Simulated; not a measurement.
**Bands, cutoff and cost in G0W0 for Cd4TeSe3 (ordered model alloy, started on the CdTe lattice) (Amm2)**

Wanted: a G0W0 gap for Cd4TeSe3 (ordered model alloy, started on the CdTe lattice) (Amm2) that is converged in bands and cutoff, or an estimate of the limit.

Program: an electronic-structure code. Level of theory: G0W0 on LDA, plane waves, PAW; PAW set soft_1. Results are calculated unless marked as measured.

## Step 1: Starting point

It takes space group Amm2 (No. 38, orthorhombic). Conventional cell: a = 4.321 Å, b = 8.644 Å, c = 12.209 Å, α = 90.00°, β = 90.00°, γ = 90.00°. Nearest to Cd lie 3 Se at 2.61 to 2.62 Å and 1 Te at 2.74 Å. Cd has 2 Se at 2.59 Å and 2 Te at 2.73 Å nearest. Cd has 4 Se at 2.63 to 2.64 Å nearest. Te has 4 Cd at 2.73 to 2.74 Å nearest. Nearest to Se lie 4 Cd at 2.59 to 2.64 Å. Nearest to Se lie 4 Cd at 2.61 to 2.63 Å. It derives from CdTe. Farther neighbours and most contacts between anions are not listed.

The structure was relaxed with LDA. The runs that relaxed it are not among those shown. Spin-orbit coupling is left out unless a step names it.

## Step 2: 242 empty bands, screening to 38 eV

Now the one-shot GW correction: screening in the RPA, then the self-energy of the levels asked for. This step takes PAW set soft_1 files.

File input.yaml:

```yaml
crystal:
  lattice:
    - [-0.0005829558, 6.1043787908, -6.1118225616]
    - [6.1118225616, 6.1043787908, 0.0005829558]
    - [6.1112396058, 0.0, -6.1112396058]
  atoms:
    - { symbol: Cd, position: [0.0053083752, -0.0141643052, 0.004427965] }
    - { symbol: Cd, position: [0.0103522781, 0.5103522781, -0.0103522781] }
    - { symbol: Cd, position: [0.4858356948, 0.5053083752, 0.004427965] }
    - { symbol: Cd, position: [0.4986772361, -0.0013227639, 0.0013227639] }
    - { symbol: Cd, position: [0.0103522781, 0.5103522781, 0.4896477219] }
    - { symbol: Cd, position: [0.0053083752, -0.0141643052, 0.504427965] }
    - { symbol: Cd, position: [0.4986772361, -0.0013227639, 0.5013227639] }
    - { symbol: Cd, position: [0.4858356948, 0.5053083752, 0.504427965] }
    - { symbol: Te, position: [0.8742399268, 0.3742399268, 0.8757600732] }
    - { symbol: Se, position: [0.8724662471, 0.8776548558, 0.8749394486] }
    - { symbol: Se, position: [0.3754653861, 0.8754653861, 0.8745346139] }
    - { symbol: Se, position: [0.3776548558, 0.3724662471, 0.8749394486] }
    - { symbol: Se, position: [0.8724662471, 0.8776548558, 0.3749394486] }
    - { symbol: Te, position: [0.8742399268, 0.3742399268, 0.3757600732] }
    - { symbol: Se, position: [0.3776548558, 0.3724662471, 0.3749394486] }
    - { symbol: Se, position: [0.3754653861, 0.8754653861, 0.3745346139] }
kpoints:
  mp_grid: { grid: [2, 2, 2] }
hamiltonian:
  xc: lda
  pseudopotentials: { kind: paw, paw: { folder: soft_1 }, xc_functional: pbe }
scf:
  occupations: { method: fixed }
gw:
  n_empty_bands: 242
  ecut_chi: 38
  qp_bands: [v4, c4]
  qp_kpoints: band_edges
  screening: { model: contour_deformation }
```

Run with:

```
$ dft run input.yaml --threads 4 --pin off --max-ram 17510MiB --backend cpu --events-out ev --progress --plain --runs-dir out
```

Numbers of over 12 decimals in the logs are rounded to 6 here.

What it wrote:

```text
Engine: dft, aarch64-unknown-linux-gnu
Pseudopotentials: kind: paw
Pseudopotential: Cd, paw, valence charge 20, recommended cutoff 420 eV (normal), soft_1/Cd.paw
Pseudopotential: Te, paw, valence charge 16, recommended cutoff 420 eV (normal), soft_1/Te.paw
Pseudopotential: Se, paw, valence charge 16, recommended cutoff 420 eV (normal), soft_1/Se.paw
Functional definition: SPW92
  exchange = slater_x
  correlation = pw_c
Crystal: 16 atoms, lattice volume = 456.051 Å³
Basis set: ecut = 420 eV, 8873 PW (Γ)
Bands: 173, of which v1, the nominal top of the filled ones, is band 144 counted from 1 (143 counted from 0)
Symmetry: 8 space group operations
Space group: Amm2 (ITA 38), of the structure as read, at distance tolerance 7.7e-5 Å
k-points: 5 of 8
Non-local potential: Cd, projectors of the file, l = 0: 3, l = 1: 2, l = 2: 2, l = 3: 1
Non-local potential: Te, projectors of the file, l = 0: 2, l = 1: 2, l = 2: 2, l = 3: 1
Non-local potential: Se, projectors of the file, l = 0: 2, l = 1: 2, l = 2: 3, l = 3: 1
PAW form: soft (Blöchl's): semilocal exchange-correlation on the pseudo side does not see the compensation charge
PAW frozen core: Cd, regenerated for the run's functional, and the local potential with it (the file was generated under x = pbe(κ = 0.804, μ = 0.219515), c = pbe(β = 0.066725))
PAW frozen core: Te, regenerated for the run's functional, and the local potential with it (the file was generated under x = pbe(κ = 0.804, μ = 0.219515), c = pbe(β = 0.066725))
PAW frozen core: Se, regenerated for the run's functional, and the local potential with it (the file was generated under x = pbe(κ = 0.804, μ = 0.219515), c = pbe(β = 0.066725))
PAW one-centre angular grid: Cd, 590 points (default); XC on 64 Gauss nodes
PAW one-centre angular grid: Te, 590 points (default); XC on 64 Gauss nodes
PAW one-centre angular grid: Se, 590 points (default); XC on 64 Gauss nodes
Initial density: superposition of atomic densities (chi_scale 0.1, normalization cell, long waves kept (reshape's long-wave potential 0.09 eV rms))
Initial wavefunctions: pseudopotential atomic-orbital guess
Functional: x = slater, c = lda
SCF iter   1: F=—  HF=-110909.328233 eV  |F-HF|=—  |Δ(HF+E_count)|=         —  Δρ=4.28e-2  dr2=1.19e1  ethr=3.10e-3  ⟨swp⟩=5.0  Hψ=2620  notcnv=0  defer=128
preconditioner: auto → Resta (q_TF=auto, 2.527 Å⁻¹)  ε∞=3.9  [insulator: Δε(μ)=0.115 eV  Ē_g=12.260 eV  n_scr=136 (ndim 8)  ℏωp=20.9 eV  f_vac=0.150  ε∞_Penn≈3.9]
SCF iter   2: F=—  HF=-110905.651608 eV  |F-HF|=—  |Δ(HF+E_count)|=    3.68e0  Δρ=1.71e-2  dr2=1.64e0  ethr=3.10e-3  ⟨swp⟩=2.4  Hψ=1359  notcnv=0  defer=129
SCF iter   3: F=—  HF=-110905.044343 eV  |F-HF|=—  |Δ(HF+E_count)|=   6.07e-1  Δρ=6.75e-3  dr2=2.23e-1  ethr=5.71e-4  ⟨swp⟩=2.6  Hψ=1555  notcnv=0  defer=132
SCF iter   4: F=—  HF=-110904.973019 eV  |F-HF|=—  |Δ(HF+E_count)|=   7.13e-2  Δρ=1.46e-3  dr2=1.84e-2  ethr=7.75e-5  ⟨swp⟩=3.0  Hψ=1343  notcnv=0  defer=134
SCF iter   5: F=—  HF=-110904.970240 eV  |F-HF|=—  |Δ(HF+E_count)|=   2.78e-3  Δρ=5.42e-4  dr2=1.96e-3  ethr=6.38e-6  ⟨swp⟩=2.2  Hψ=1422  notcnv=0  defer=135
SCF iter   6: F=—  HF=-110904.969943 eV  |F-HF|=—  |Δ(HF+E_count)|=   2.98e-4  Δρ=2.35e-4  dr2=3.62e-4  ethr=6.82e-7  ⟨swp⟩=2.0  Hψ=1369  notcnv=0  defer=135
SCF iter   7: F=—  HF=-110904.969962 eV  |F-HF|=—  |Δ(HF+E_count)|=   1.90e-5  Δρ=4.53e-5  dr2=1.10e-5  ethr=1.26e-7  ⟨swp⟩=2.8  Hψ=1279  notcnv=0  defer=132
SCF iter   8: F=—  HF=-110904.969966 eV  |F-HF|=—  |Δ(HF+E_count)|=   4.01e-6  Δρ=1.54e-5  dr2=1.31e-6  ethr=3.82e-9  ⟨swp⟩=2.0  Hψ=1538  notcnv=0  defer=121
SCF iter   9: F=—  HF=-110904.969966 eV  |F-HF|=—  |Δ(HF+E_count)|=   4.44e-8  Δρ=5.90e-6  dr2=1.67e-7  ethr=4.56e-10  ⟨swp⟩=2.0  Hψ=1477  notcnv=0  defer=121
SCF iter  10: F=-110904.969966 eV  HF=-110904.969966 eV  |F-HF|=1.33e-8  |Δ(HF+E_count)|=  5.38e-10  Δρ=2.16e-6  dr2=2.62e-8  ethr=3.47e-11  ⟨swp⟩=14.4  Hψ=5064  notcnv=0
SCF 1 converged in 10 iterations: F = -110904.969966 eV  dr2 = 2.62e-8
  greatest PAW one-centre occupation: 1.001 electrons in one spin orbital (limit 2), on the Cd atom at site 4 (counted from 0), in its partial waves of l = 0
NSCF: frozen V_eff on 5 k-points
G₀W₀ screening: q 1/5
[... further progress lines ...]
NSCF: frozen V_eff on 1 k-points
NSCF: frozen V_eff on 1 k-points
[...]
SCF converged after 10 iterations
Free energy (F): -110904.969966 eV
Harris-Foulkes:  -110904.969966 eV  (|F-HF|=1.33e-8)
Internal energy: -110904.969966 eV  (E = F + TS)
E sigma→0 (E₀):  -110904.969966 eV
Fermi energy:    7.783225 eV
--- Per-component energies (eV) ---
  E_band       = -6925.822288
  E_kinetic    = 4550.091402
  E_local      = -50939.548870  (includes V_loc(G=0)·N_el)
  E_nonlocal   = -939.462319
  E_hartree    = 24580.432022
  E_xc         = -1999.952697
  E_vxc        = -2320.407406  (∫ρ·V_xc dr)
  E_paw        = -53021.573137  (= ΣΔE_a)
  E_vpaw       = -6437.369050  (= ΣTr[D̂ρ^β])
  E_aug_tail   = 0.000421  (compensation charges beyond the density's cutoff)
  E_ewald      = -33155.750787
  E_core_change = 20.793999  (= ΣΔE_core)
  E_smearing   = -0.000000  (= −TS)
  E_closure    = -0.000000  (closes the sum)
  Σ components = -110904.969966   (vs F -110904.969966, Δ=0.00e0)
--- Band table (eV; the first three rows and the last of 5) ---
  k-point 0: bands = [... 140 lower, 7.0180, 7.6209, 7.6531, 7.7832, 7.8996, 9.4139, 9.4427, 9.7353, ... 25 higher]
  k-point 1: bands = [... 140 lower, 7.1947, 7.1947, 7.2079, 7.2079, 9.5682, 9.5682, 10.8314, 10.8314, ... 25 higher]
  k-point 2: bands = [... 140 lower, 6.9096, 6.9135, 7.3625, 7.5278, 9.3972, 9.7988, 10.7864, 10.8011, ... 25 higher]
  k-point 4: bands = [... 140 lower, 6.5341, 6.6505, 6.9581, 7.2504, 10.5108, 10.6420, 10.9025, 10.9351, ... 25 higher]
--- G₀W₀: contour deformation, 9 samples at zero and on the imaginary axis and 2 off it, 8 q-points, 242 empty bands' worth ---
  eigenvalues of the whole cell's RPA ε∞ on this k-mesh (on a slab, of 1 + 4πα/V) = 294.1066, 387.0020, 2596.4515; static W/v taken at q = 0 is 0.001065
  gw.qp_kpoints: band_edges: 5 of 5 stored k-points solved, in 1 pass; an edge of the gap read off the rows below is read off those points alone
    ik  band        ε_KS         Σx   Σc(E_QP)       V_xc       Z   E_QP_lin       E_QP  E_QP is
     0   141      7.0180   -18.0166     2.3986   -15.8246  0.7263     7.2208     7.2246  root
     0   142      7.6209   -19.4150     2.3669   -17.3263  0.7314     7.8933     7.8990  root
     0   143      7.6531   -19.3408     2.3357   -17.2920  0.7318     7.9341     7.9401  root
     0   144      7.7832   -18.8475     2.2545   -16.8809  0.7333     8.0649     8.0711  root
     0   145      7.8996    -9.1977    -3.4132   -13.4878  0.7521     8.8241     8.7764  root
     0   146      9.4139    -8.3992    -3.6354   -12.8978  0.7498    10.3241    10.2771  root
     0   147      9.4427    -8.4079    -3.6285   -12.8946  0.7500    10.3473    10.3009  root
     0   148      9.7353    -8.0388    -3.6774   -12.5398  0.7498    10.6001    10.5589  root
     1   141      7.1947   -18.7387     2.4199   -16.5443  0.7282     7.4159     7.4201  root
     1   142      7.1947   -18.7387     2.4199   -16.5443  0.7282     7.4159     7.4201  root
     1   143      7.2079   -18.7598     2.4259   -16.5600  0.7280     7.4297     7.4341  root
     1   144      7.2079   -18.7598     2.4259   -16.5600  0.7280     7.4297     7.4341  root
     1   145      9.5682    -8.9475    -3.5727   -13.4079  0.7461    10.5072    10.4559  root
     1   146      9.5682    -8.9475    -3.5727   -13.4079  0.7461    10.5072    10.4559  root
     1   147     10.8314    -7.7533    -3.7439   -12.2442  0.7452    11.6109    11.5785  root
     1   148     10.8314    -7.7533    -3.7439   -12.2442  0.7452    11.6109    11.5785  root
     2   141      6.9096   -19.4472     2.6130   -17.0342  0.7242     7.1061     7.1097  root
     2   142      6.9135   -19.4420     2.6127   -17.0297  0.7237     7.1103     7.1140  root
     2   143      7.3625   -18.6699     2.3628   -16.5514  0.7290     7.6021     7.6069  root
     2   144      7.5278   -18.0897     2.2344   -16.1093  0.7309     7.7765     7.7818  root
     2   145      9.3972    -8.9187    -3.5449   -13.3461  0.7462    10.3297    10.2797  root
     2   146      9.7988    -8.9424    -3.6039   -13.4389  0.7464    10.7434    10.6915  root
     2   147     10.7864    -7.6773    -3.7822   -12.2121  0.7443    11.5721    11.5390  root
     2   148     10.8011    -8.2553    -3.7766   -12.8558  0.7425    11.6681    11.6250  root
[...]
4   141      6.5341   -18.9384     2.6887   -16.4126  0.7202     6.6942     6.6970  root
     4   142      6.6505   -17.7007     2.4498   -15.4054  0.7222     6.8026     6.8051  root
     4   143      6.9581   -18.0398     2.4008   -15.8360  0.7261     7.1517     7.1551  root
     4   144      7.2504   -17.3494     2.2214   -15.3438  0.7280     7.4620     7.4661  root
     4   145     10.5108    -9.0194    -3.6500   -13.5279  0.7390    11.4147    11.3693  root
     4   146     10.6420    -9.0387    -3.6649   -13.5684  0.7413    11.5561    11.5068  root
     4   147     10.9025    -8.9337    -3.9436   -13.8554  0.7364    11.9517    11.8807  root
     4   148     10.9351    -8.8856    -3.9371   -13.7954  0.7371    11.9778    11.9077  root
```

Run time: 2.5 min. Hardware: 4 threads of Arm Neoverse V1, shared host; peak memory 2.9 GiB.

The column dr2 measures how far the density is from self-consistency, as an energy; F and HF (Harris–Foulkes) agree once it is small.

This step gave:

```yaml
bands_summed: 386
rpa_eps_infinity_on_this_mesh_eigenvalues: 294.1, 387.0, 2596
plane_waves_in_the_screening_matrix: 259
q_points_in_the_mesh: 8
g0w0_gap_on_the_mesh: 0.7053 eV
k_of_the_valence_top: 0, 0, 0
k_of_the_conduction_bottom: 0, 0, 0
starting_gap_on_the_mesh: 0.1163 eV
z_at_the_valence_top: 0.7333
z_at_the_conduction_bottom: 0.7521
least_direct_g0w0_gap_on_the_computed_points: 0.7053 eV
```

The gap on the mesh goes from 0.12 eV to 0.71 eV, a correction of +0.59 eV. Between the two edge states, bare exchange in place of the xc potential would open the gap by 6.26 eV, and correlation takes back 5.67 eV.

## Step 3: 958 empty bands, screening to 95 eV

Bands and screening cutoff are moved together, since each hides the error of the other.

Edit input.yaml of step 2 so:

```diff
@@ -30,4 +30,4 @@
 gw:
-  n_empty_bands: 242
-  ecut_chi: 38
+  n_empty_bands: 958
+  ecut_chi: 95.0
   qp_bands: [v4, c4]
```

What it wrote:

```text
[...]
Crystal: 16 atoms, lattice volume = 456.051 Å³
Basis set: ecut = 420 eV, 8873 PW (Γ)
Bands: 173, of which v1, the nominal top of the filled ones, is band 144 counted from 1 (143 counted from 0)
[... 1 set-up line as in the run before ...]
[...]
k-points: 5 of 8
[...]
SCF iter   1: F=—  HF=-110909.328233 eV  |F-HF|=—  |Δ(HF+E_count)|=         —  Δρ=4.28e-2  dr2=1.19e1  ethr=3.10e-3  ⟨swp⟩=5.0  Hψ=2620  notcnv=0  defer=128
[...]
SCF iter  10: F=-110904.969966 eV  HF=-110904.969966 eV  |F-HF|=1.33e-8  |Δ(HF+E_count)|=  5.38e-10  Δρ=2.16e-6  dr2=2.62e-8  ethr=3.47e-11  ⟨swp⟩=14.4  Hψ=5064  notcnv=0
SCF 1 converged in 10 iterations: F = -110904.969966 eV  dr2 = 2.62e-8
[...]
NSCF: frozen V_eff on 5 k-points
G₀W₀ screening: q 1/5
[... further progress lines ...]
[...]
SCF converged after 10 iterations
Free energy (F): -110904.969966 eV
[...]
Internal energy: -110904.969966 eV  (E = F + TS)
E sigma→0 (E₀):  -110904.969966 eV
Fermi energy:    7.783225 eV
[...]
--- Band table (eV; the first three rows and the last of 5) ---
  k-point 0: bands = [... 140 lower, 7.0180, 7.6209, 7.6531, 7.7832, 7.8996, 9.4139, 9.4427, 9.7353, ... 25 higher]
  k-point 1: bands = [... 140 lower, 7.1947, 7.1947, 7.2079, 7.2079, 9.5682, 9.5682, 10.8314, 10.8314, ... 25 higher]
  k-point 2: bands = [... 140 lower, 6.9096, 6.9135, 7.3625, 7.5278, 9.3972, 9.7988, 10.7864, 10.8011, ... 25 higher]
  k-point 4: bands = [... 140 lower, 6.5341, 6.6505, 6.9581, 7.2504, 10.5108, 10.6420, 10.9025, 10.9351, ... 25 higher]
[...]
0   141      7.0180   -18.0166     1.9402   -15.8246  0.7208     6.7665     6.7662  root
     0   142      7.6209   -19.4150     1.8968   -17.3263  0.7245     7.4303     7.4290  root
     0   143      7.6531   -19.3408     1.8638   -17.2920  0.7249     7.4696     7.4682  root
     0   144      7.7832   -18.8475     1.7724   -16.8809  0.7268     7.5897     7.5891  root
     0   145      7.8996    -9.1977    -3.7932   -13.4878  0.7489     8.4043     8.3964  root
     0   146      9.4139    -8.3992    -4.0197   -12.8978  0.7470     9.9003     9.8927  root
     0   147      9.4427    -8.4079    -4.0119   -12.8946  0.7471     9.9248     9.9175  root
     0   148      9.7353    -8.0388    -4.0454   -12.5398  0.7473    10.1972    10.1909  root
[...]
4   145     10.5108    -9.0194    -4.0513   -13.5279  0.7354    10.9741    10.9680  root
     4   146     10.6420    -9.0387    -4.0678   -13.5684  0.7367    11.1104    11.1040  root
     4   147     10.9025    -8.9337    -4.3742   -13.8554  0.7328    11.4631    11.4501  root
     4   148     10.9351    -8.8856    -4.3672   -13.7954  0.7337    11.4903    11.4776  root
```

It took 20 min on 4 threads; peak memory 9.6 GiB; 77 min of CPU time.

Numbers from this step:

- bands summed: 1102
- RPA ε∞ on this mesh (eigenvalues): 288.2, 379.1, 2535
- plane waves in the screening matrix: 941
- q-points in the mesh: 8
- G0W0 gap on the mesh: 0.8073 eV
- k of the valence top: 0, 0, 0
- k of the conduction bottom: 0, 0, 0
- starting gap on the mesh: 0.1163 eV
- Z at the valence top: 0.7268
- Z at the conduction bottom: 0.7489
- least direct G0W0 gap on the computed points: 0.8073 eV

Against the run with 2×2×2 mesh, 242 empty bands, screening to 38 eV, PAW set soft_1 files, the gap moves by +0.10 eV.

## Step 4: Convergence and cost

Times are wall times on 4 threads of Arm Neoverse V1, shared host, good to a factor of about two.

```tsv
mesh	files	frequency	bands summed	cutoff (eV)	start (eV)	G0W0 (eV)	time	host memory (GiB)
2×2×2	PAW set soft_1	contour deformation	386	38	0.116	0.705	2.5 min	2.9
2×2×2	PAW set soft_1	contour deformation	1102	95	0.116	0.807	20 min	9.6
```

How the two edges are built up, in eV (the quasiparticle level is the starting level plus Σx plus Σc less Vxc):

```tsv
run	edge	start	Σx	Σc	Vxc	Z	QP
386 bands	valence top	7.78	-18.85	2.25	-16.88	0.73	8.07
386 bands	conduction bottom	7.90	-9.20	-3.41	-13.49	0.75	8.78
1102 bands	valence top	7.78	-18.85	1.77	-16.88	0.73	7.59
1102 bands	conduction bottom	7.90	-9.20	-3.79	-13.49	0.75	8.40
```

## Step 5: Summary of results

| Quantity | Value |
| --- | --- |
| 386 bands, 38 eV | 0.705 eV |
| 1102 bands, 95 eV | 0.807 eV |
| estimated limit in bands and cutoff | 0.86 eV |
| mesh and start | 2×2×2, LDA |

**Reading.** A line in one over the bands through the two rungs gives 0.86 eV, +0.06 eV from the top rung; with two points alone it is an unchecked estimate. The rungs stand 0.16 eV (386 bands) and 0.06 eV (1102 bands) from it. From 386 to 1102 bands the gap moves by +0.10 eV while the time grows 8.0-fold. Σc changes by −0.48 eV at the valence top and −0.38 eV at the conduction bottom, so the levels themselves move more than the gap between them. The 2×2×2 mesh is coarse for this cell (its supercell is 17 Å along the shortest edge). The RPA ε∞ on it, from the LDA start, is 288.15, 379.08 and 2535.18; such meshes misread the long-range screening, most where the gap is narrow. On this mesh the RPA ε∞ passes 90, more than nearly any semiconductor shows; a coarse mesh does this where one point with a narrow direct gap carries much weight. The screening is then too strong, and the G0W0 gap should not be taken as the material's. The many-body steps are scalar-relativistic: spin-orbit coupling is not in them.

[Paths, hosts, dates, memory and timing lines, banners, echoed tables and standing remarks are left out of the program output.]

[Logs are printed without paths, hosts, clocks, repeated set-up lines and the standing remarks that a program may print on its own settings, such as how far it seeks lower states.]

[Runs of the session that timed out or met a known fault of the program may be left out.]

[Cells called generated may have been cut or substituted from an entry of the Crystallography Open Database or the Materials Project.]

[Hosts, paths, dates, database ids (printed as entryN), source tags and the programs' standing remarks are cut or masked in the printed files.]
